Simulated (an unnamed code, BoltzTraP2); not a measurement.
# RbLiH2 (invented, alpha-NaFeO2 type): band edges, effective masses and transport

Aim: where do the bands of RbLiH2 (invented, alpha-NaFeO2 type) have their extrema, how heavy are electrons and holes, and what Seebeck coefficient follows?

Method: DFT PBEsol, scalar-relativistic, plane waves, PAW, in the unnamed code.

### Step 1. The structure

The structure is trigonal, space group R-3m (No. 166). Conventional cell: a = 3.592 Å, b = 3.592 Å, c = 17.598 Å, α = 90.00°, β = 90.00°, γ = 120.00°. Nearest to Li lie 6 H at 2.54 Å. Rb has 6 H at 2.54 Å nearest. H has 3 Rb at 2.54 Å and 3 Li at 2.54 Å nearest. Farther neighbours are not listed.

### Step 2. A first look on a coarse mesh

A coarse mesh with broad smearing shows cheaply whether there is a gap and how far the cell is from rest. The later settings follow from it.

Contents of input.yaml:

```yaml
crystal:
  lattice:
    - [1.796051, 1.036951, 5.865879]
    - [-1.796051, 1.036951, 5.865879]
    - [0.0, -2.073901, 5.865879]
  atoms:
    - { symbol: Li, position: [1.0, 0.0, 0.0] }
    - { symbol: Rb, position: [0.5, 0.5, 0.5] }
    - { symbol: H, position: [0.25, 0.25, 0.25] }
    - { symbol: H, position: [0.75, 0.75, 0.75] }
kpoints:
  mp_grid: { grid: [6, 6, 6] }
hamiltonian:
  xc: pbesol
scf:
  occupations: { method: gaussian, width: 0.1 }
output:
  forces: true
  stress: true
  eigenvalues: true
```

Command:

```console
dft run input.yaml --threads 2 --pin off --max-ram 5120MiB --backend cpu --events-out ev --progress --plain --runs-dir out
```

Numbers of over 12 decimals in the logs are rounded to 6 here.

The program printed:

```text
basis.fft_grid_basis auto: the FFT boxes are laid along the combinations [[1, 0, -1], [0, 1, -1], [0, 0, 1]] of the cell's own vectors, 3.592, 3.592 and 6.222 Å long. The dense box has 25×25×45 points. Along the cell's own vectors, as sized, it would have 45×45×45, 3.24 times as many. Of the 12 symmetry operations that the crystal satisfies within crystal.symmetry.tolerance (time reversal apart; of a slab, those that [...]
Engine: dft, x86_64-unknown-linux-gnu
Pseudopotentials: kind: paw
Pseudopotential: Li, paw, valence charge 3, recommended cutoff 420 eV (normal), Li.paw
Pseudopotential: Rb, paw, valence charge 9, recommended cutoff 420 eV (normal), Rb.paw
Pseudopotential: H, paw, valence charge 1, recommended cutoff 420 eV (normal), H.paw
Functional definition: PBEsol
  exchange = pbesol_x
  correlation = pbesol_c
Crystal: 4 atoms, lattice volume = 65.548 Å³
Basis set: ecut = 420 eV, 1273 PW (Γ), FFT grids on a1−a3, a2−a3, a3, exchange–correlation on 50×50×90 points (8 copies of the dense FFT grid, shifted against one another)
Bands: 11, of which v1, the nominal top of the filled ones, is band 7 counted from 1 (6 counted from 0)
Symmetry: 12 space group operations
Space group: R-3m (ITA 166), of the structure as read, at distance tolerance 4.0e-5 Å
k-points: 32 of 216
Non-local potential: Li, projectors of the file, l = 0: 3, l = 1: 2, l = 2: 1
Non-local potential: Rb, projectors of the file, l = 0: 3, l = 1: 2, l = 2: 2
Non-local potential: H, projectors of the file, l = 0: 2, l = 1: 1
PAW form: soft (Blöchl's): semilocal exchange-correlation on the pseudo side does not see the compensation charge
PAW frozen core: Rb, regenerated for the run's functional, and the local potential with it (the file was generated under x = pbe(κ = 0.804, μ = 0.219515), c = pbe(β = 0.066725))
PAW one-centre angular grid: Li, 110 points (default); XC on 64 Gauss nodes
PAW one-centre angular grid: Rb, 110 points (default); XC on 64 Gauss nodes
PAW one-centre angular grid: H, 110 points (default); XC on 64 Gauss nodes
Initial density: superposition of atomic densities (neutral atoms: chi_scale 0, normalization atom), corrected by the library's trained network
Initial wavefunctions: pseudopotential atomic-orbital guess
Functional: x = pbesol(κ = 0.804, μ = 0.123457), c = pbesol(β = 0.046)
SCF iter   1: F=—  HF=-3451.262576 eV  |F-HF|=—  |Δ(HF+E_count)|=         —  Δρ=5.01e-3  dr2=1.59e-2  ethr=1.77e-3  ⟨swp⟩=6.1  Hψ=2495  notcnv=0
preconditioner: auto → none  [insulator: Δε(μ)=2.395 eV  Ē_g=11.670 eV  σ=0.100 eV  W_gap=1.00  n_scr=8 (ndim 8)  ℏωp=14.5 eV  f_vac=0.000  D(μ)=0.00/eV (n_scr^D=0)  ε∞_Penn≈2.5]
SCF iter   2: F=—  HF=-3451.258572 eV  |F-HF|=—  |Δ(HF+E_count)|=   4.00e-3  Δρ=1.30e-3  dr2=9.57e-4  ethr=1.13e-4  ⟨swp⟩=1.7  Hψ=651  notcnv=0
SCF iter   3: F=—  HF=-3451.258426 eV  |F-HF|=—  |Δ(HF+E_count)|=   1.45e-4  Δρ=3.82e-4  dr2=7.63e-5  ethr=6.83e-6  ⟨swp⟩=2.0  Hψ=415  notcnv=0
SCF iter   4: F=—  HF=-3451.258447 eV  |F-HF|=—  |Δ(HF+E_count)|=   2.08e-5  Δρ=9.87e-5  dr2=4.00e-6  ethr=5.45e-7  ⟨swp⟩=2.8  Hψ=560  notcnv=0
SCF iter   5: F=—  HF=-3451.258450 eV  |F-HF|=—  |Δ(HF+E_count)|=   2.28e-6  Δρ=2.05e-5  dr2=2.27e-7  ethr=2.86e-8  ⟨swp⟩=2.5  Hψ=536  notcnv=0
SCF iter   6: F=-3451.258450 eV  HF=-3451.258450 eV  |F-HF|=4.07e-9  |Δ(HF+E_count)|=   2.84e-7  Δρ=2.99e-6  dr2=3.91e-9  ethr=7.14e-10  ⟨swp⟩=6.5  Hψ=1842  notcnv=0
SCF 1 converged in 6 iterations: F = -3451.258450 eV  dr2 = 3.91e-9
  greatest PAW one-centre occupation: 0.999 electrons in one spin orbital (limit 2), on the Li atom at site 0 (counted from 0), in its partial waves of l = 0
SCF converged after 6 iterations
Free energy (F): -3451.258450 eV
Harris-Foulkes:  -3451.258450 eV  (|F-HF|=4.07e-9)
Internal energy: -3451.258450 eV  (E = F + TS)
E sigma→0 (E₀):  -3451.258450 eV
Fermi energy:    3.783434 eV
--- Per-component energies (eV) ---
  E_band       = -172.742847
  E_kinetic    = 242.071334
  E_local      = -720.952092  (includes V_loc(G=0)·N_el)
  E_nonlocal   = 144.663219
  E_hartree    = 193.050554
  E_xc         = -157.958911
  E_vxc        = -173.653644  (∫ρ·V_xc dr)
  E_paw        = -2589.747234  (= ΣΔE_a)
  E_vpaw       = -50.970576  (= ΣTr[D̂ρ^β])
  E_aug_tail   = -0.002221  (compensation charges beyond the density's cutoff)
  E_ewald      = -562.506771
  E_core_change = 0.123671  (= ΣΔE_core)
  E_smearing   = -0.000000  (= −TS)
  E_closure    = 0.000000  (closes the sum)
  Σ components = -3451.258450   (vs F -3451.258450, Δ=0.00e0)
--- Forces (eV/Å), atoms counted from 1 ---
  atom   1  Li     0.00000000    -0.00000000    -0.00000000
  atom   2  Rb     0.00000000     0.00000000    -0.00000000
  atom   3  H      0.00000000     0.00000003     1.12786957
  atom   4  H     -0.00000000    -0.00000003    -1.12786957
  max |Σ_I F_I| component: 7.23e-20 eV/Å
--- Stress (GPa, compression-positive) ---
        2.190697      -0.000000       0.000000
       -0.000000       2.190697       0.000000
        0.000000       0.000000       3.678154
  P = ⅓ Tr σ = 2.6865 GPa (26.865 kbar)
--- Band table (eV; the first three rows and the last of 32) ---
  k-point 0: bands = [... 3 lower, -6.9067, -6.9067, -0.7754, 2.1269, 5.2384, 9.7563, 9.7563, 10.5430]
  k-point 1: bands = [... 3 lower, -7.3599, -6.9912, -0.2801, 1.9673, 5.8327, 7.9854, 9.8289, 10.4188]
  k-point 2: bands = [... 3 lower, -7.4808, -7.1533, 0.5435, 1.9621, 6.1235, 6.7158, 8.1336, 9.7820]
  k-point 31: bands = [... 3 lower, -6.9069, -6.9069, 0.1816, 0.6640, 7.1356, 8.1618, 9.6682, 9.6682]
```

Run time: 0.36 s. Hardware: 2 threads of AMD EPYC 9R45, shared host; peak memory 0.38 GiB; 0.6 s of CPU time.

The column dr2 measures how far the density is from self-consistency, as an energy; F and HF (Harris–Foulkes) agree once it is small.

Numbers from this step:

- free energy: -3451.2584 eV
- pressure: 2.687 GPa
- energy per atom: -862.8146 eV
- volume per atom: 16.39 Å³
- VBM k: 0, 0, -0.5
- CBM k: 0, -0.5, -0.5
- gap on the ground-state mesh: 2.462 eV
- direct gap on the ground-state mesh: 2.757 eV

Force by atom:

```csv
atom,x (eV/Å),y (eV/Å),z (eV/Å),size
Li1,0.00,0.00,0.00,0.00
Rb2,0.00,0.00,0.00,0.00
H3,0.00,0.00,1.13,1.13
H4,0.00,0.00,-1.13,1.13
```

The cell starts compressed (2.7 GPa), and the mesh shows a gap of 2.46 eV.

### Step 3. Rough relaxation

The start is far from rest, so a rough relaxation on the coarse mesh comes first.

Changes to input.yaml since step 2:

```diff
@@ -20 +20,6 @@
   eigenvalues: true
+relax:
+  adjacent_minimum: "off"
+  f_tol: 0.05
+  max_steps: 80
+  cell: { stress_tol: 0.5 }
```

The program printed:

```text
[...]
Crystal: 4 atoms, lattice volume = 65.548 Å³
Basis set: ecut = 420 eV, 1273 PW (Γ), FFT grids on a1−a3, a2−a3, a3, exchange–correlation on 50×50×90 points (8 copies of the dense FFT grid, shifted against one another)
Bands: 11, of which v1, the nominal top of the filled ones, is band 7 counted from 1 (6 counted from 0)
Symmetry: 12 space group operations
[...]
k-points: 32 of 216
[...]
SCF iter   1: F=—  HF=-3451.262576 eV  |F-HF|=—  |Δ(HF+E_count)|=         —  Δρ=5.01e-3  dr2=1.59e-2  ethr=1.77e-3  ⟨swp⟩=6.1  Hψ=2495  notcnv=0
[...]
SCF iter   6: F=-3451.258450 eV  HF=-3451.258450 eV  |F-HF|=4.06e-9  |Δ(HF+E_count)|=   2.84e-7  Δρ=3.00e-6  dr2=3.93e-9  ethr=7.14e-10  ⟨swp⟩=6.5  Hψ=1843  notcnv=0
SCF 1 converged in 6 iterations: F = -3451.258450 eV  dr2 = 3.93e-9
[...]
relax step   1: F+E_penalty+E_count = -3451.25844985 eV  Δ(F+E_penalty+E_count) = +0.000e0 eV  max|allowed force component| = 1.128e0 eV/Å  Δτ_max = 0.0000 Å  P = +2.687 GPa  Ω = 65.548 Å³  (6 SCF iters, dr2 threshold 1.00e-7 eV, accepted)
Crystal: 4 atoms, lattice volume = 67.649 Å³
Basis set: ecut = 420 eV, 1297 PW (Γ), FFT grids on a1−a3, a2−a3, a3, exchange–correlation on 50×50×90 points (8 copies of the dense FFT grid, shifted against one another)
[...]
iter 1 solved again at ethr=8.83e-4 eV; its pass at ethr=3.10e-3 eV (dr2=1.24e-1 eV) is discarded
[...]
SCF iter   6: F=-3451.599112 eV  HF=-3451.599112 eV  |F-HF|=1.16e-8  |Δ(HF+E_count)|=   9.23e-9  Δρ=5.25e-6  dr2=1.80e-8  ethr=1.59e-9  ⟨swp⟩=3.2  Hψ=1339  notcnv=0
SCF 2 converged in 6 iterations: F = -3451.599112 eV  dr2 = 1.80e-8
relax step   2: F+E_penalty+E_count = -3451.59911203 eV  Δ(F+E_penalty+E_count) = -3.407e-1 eV  max|allowed force component| = 5.087e-1 eV/Å  Δτ_max = 0.1950 Å  P = +0.298 GPa  Ω = 67.649 Å³  energy of the carried Pulay correction = -6.451e-4 eV  (6 SCF iters, dr2 threshold 4.00e-7 eV, accepted)
Crystal: 4 atoms, lattice volume = 66.518 Å³
Basis set: ecut = 420 eV, 1287 PW (Γ), FFT grids on a1−a3, a2−a3, a3, exchange–correlation on 50×50×90 points (8 copies of the dense FFT grid, shifted against one another)
[...]
SCF iter   6: F=-3451.710125 eV  HF=-3451.710125 eV  |F-HF|=1.21e-7  |Δ(HF+E_count)|=   2.36e-7  Δρ=2.12e-5  dr2=2.17e-7  ethr=2.86e-9  ⟨swp⟩=7.3  Hψ=2035  notcnv=0
SCF 3 converged in 6 iterations: F = -3451.710125 eV  dr2 = 2.17e-7
relax step   3: F+E_penalty+E_count = -3451.71012471 eV  Δ(F+E_penalty+E_count) = -1.110e-1 eV  max|allowed force component| = 1.375e-2 eV/Å  Δτ_max = 0.1880 Å  P = -0.654 GPa  Ω = 66.518 Å³  energy of the carried Pulay correction = -3.003e-4 eV  (6 SCF iters, dr2 threshold 4.00e-7 eV, accepted)
[...]
relax step   4: F+E_penalty+E_count = -3451.71434776 eV  Δ(F+E_penalty+E_count) = -4.223e-3 eV  max|allowed force component| = 9.456e-3 eV/Å  Δτ_max = 0.0061 Å  P = -0.313 GPa  Ω = 65.264 Å³  energy of the carried Pulay correction = +8.893e-5 eV  (4 SCF iters, dr2 threshold 4.00e-7 eV, accepted)
Basis set: ecut = 420 eV, 1251 PW (Γ), FFT grids on a1−a3, a2−a3, a3, exchange–correlation on 48×48×90 points (8 copies of the dense FFT grid, shifted against one another)
[...]
SCF iter   4: F=-3451.714407 eV  HF=-3451.714407 eV  |F-HF|=1.17e-10  |Δ(HF+E_count)|=   7.73e-8  Δρ=4.79e-7  dr2=3.42e-10  ethr=2.86e-11  ⟨swp⟩=6.8  Hψ=1708  notcnv=0
SCF 5 converged in 4 iterations: F = -3451.714407 eV  dr2 = 3.42e-10
relax step   5: F+E_penalty+E_count = -3451.71440741 eV  Δ(F+E_penalty+E_count) = -5.965e-5 eV  max|allowed force component| = 9.307e-3 eV/Å  Δτ_max = 0.0000 Å  P = -0.315 GPa  Ω = 65.264 Å³  stress off target by 3.26e-1 GPa  SCF on the basis re-selected at this cell (its energy is not comparable with the rows above)  (4 SCF iters)
basis re-selected at this cell: Δ(F+E_penalty+E_count) = -5.965e-5 eV, ΔP = -0.002 GPa vs the last step (what re-selecting the basis moved, of the pressure what is left beyond the Pulay correction that the steps carried, after the strain that the cell walked since its last selection, with what the two solves' SCF thresholds leave and, on support functions, any second-order correction that the steps lacked; it is no measure of the basis error at this ecutwfc). The dense FFT grid was sized anew with the basis: this SCF ran on 24×24×45 points, the steps before it on 25×25×45, so part of this shift can come from that change (see relax.cell in the input reference). [rest of the remark cut]
SCF converged after 4 iterations
Free energy (F): -3451.714407 eV
[...]
Internal energy: -3451.714407 eV  (E = F + TS)
E sigma→0 (E₀):  -3451.714407 eV
Fermi energy:    3.786977 eV
[...]
--- Forces (eV/Å), atoms counted from 1 ---
  atom   1  Li     0.00000000    -0.00000000     0.00000000
  atom   2  Rb     0.00000000     0.00000000    -0.00000000
  atom   3  H     -0.00000000    -0.00000000    -0.00930664
  atom   4  H      0.00000000     0.00000000     0.00930664
  max |Σ_I F_I| component: 3.29e-32 eV/Å
--- Stress (GPa, compression-positive) ---
       -0.326111       0.000000       0.000000
        0.000000      -0.326111       0.000000
        0.000000       0.000000      -0.292189
  P = ⅓ Tr σ = -0.3148 GPa (-3.148 kbar)
--- Band table (eV; the first three rows and the last of 32) ---
  k-point 0: bands = [... 3 lower, -7.6070, -7.6070, -0.8520, 2.0810, 5.0373, 9.4799, 9.4799, 11.5035]
  k-point 1: bands = [... 3 lower, -8.0639, -7.6986, -0.4307, 2.0590, 5.8188, 8.0850, 10.2465, 10.2662]
  k-point 2: bands = [... 3 lower, -8.0398, -7.8742, 0.4401, 2.1604, 5.9537, 7.3369, 8.2957, 9.9718]
  k-point 31: bands = [... 3 lower, -7.6071, -7.6071, 0.0820, 0.5990, 6.1268, 9.4358, 9.4358, 10.3882]
--- Relaxed structure (4 steps of the walk, 4 accepted, 1 SCFs on fresh bases) ---
  F+E_penalty+E_count = -3451.71440741 eV   max|allowed force component| = 9.307e-3 eV/Å   (the final SCF, on the basis selected at the relaxed cell)
  cell:  # Å, volume = 65.2638 Å³
    - [1.763468, 1.018139, 6.058236]
    - [-1.763468, 1.018139, 6.058236]
    - [0, -2.036277, 6.058236]
  atoms:
    - { symbol: Li, position: [1.0, 5.551115123125783e-17, 0.0] }
    - { symbol: Rb, position: [0.5, 0.5, 0.5] }
    - { symbol: H, position: [0.272112, 0.272112, 0.272112] }
    - { symbol: H, position: [0.727888, 0.727888, 0.727888] }
```

The job ended after 1.6 s (2 threads; peak memory 0.4 GiB; 3 s of CPU time).

Relaxation path:

```csv
step,energy less that of the first step (eV),largest force component (eV/Å),pressure (GPa),volume (Å³)
1,0.0000,1.1279,2.69,65.55
2,-0.3407,0.5087,0.30,67.65
3,-0.4517,0.0137,-0.65,66.52
4,-0.4559,0.0095,-0.31,65.26
5*,-0.4560,0.0093,-0.31,65.26
```

Relaxation steps marked * repeat the geometry before them on a plane-wave basis chosen anew for their cell, so energy and pressure can jump there.

The run keeps the 12 symmetry operations that it works with, so distortions that break them were not tested.

```csv
"conventional cell, symmetrised",before,after,change
a (Å),3.592,3.527,-1.8 %
b (Å),3.592,3.527,-1.8 %
c (Å),17.598,18.175,+3.3 %
volume (Å³/atom),16.39,16.32,-0.4 %
```

The atoms that moved most (Å, as changes of fractional coordinates times the final cell):

```csv
atom,dx,dy,dz,length
H3,0.000,0.000,0.402,0.402
H4,0.000,0.000,-0.402,0.402
```

The relaxed structure:

```xyz
4
Lattice="1.7635 1.0181 6.0582 -1.7635 1.0181 6.0582 0.0000 -2.0363 6.0582" Properties=species:S:1:pos:R:3 pbc="T T T"
Li    1.7635    1.0181    6.0582
Rb    0.0000    0.0000    9.0874
H     0.0000    0.0000    4.9456
H     0.0000    0.0000   13.2292
```

Numbers from this step:

```yaml
free_energy: -3451.7144 eV
pressure: -0.3148 GPa
energy_per_atom: -862.9286 eV
volume_per_atom: 16.32 Å³
gap_on_the_ground_state_mesh: 2.495 eV
direct_gap_on_the_ground_state_mesh: 2.647 eV
```

The relaxation ends with a largest force component of 0.0093 eV/Å and a pressure of -0.31 GPa.

(Continued in part 2 of 4.)

[Launcher and loader lines and one remark on files are left out of these logs.]

[Logs are printed without paths, hosts, clocks, repeated set-up lines and the standing remarks that a program may print on its own settings, such as how far it seeks lower states.]

[Hosts, paths, dates, database ids (printed as entryN), source tags and the programs' standing remarks are cut or masked in the printed files.]
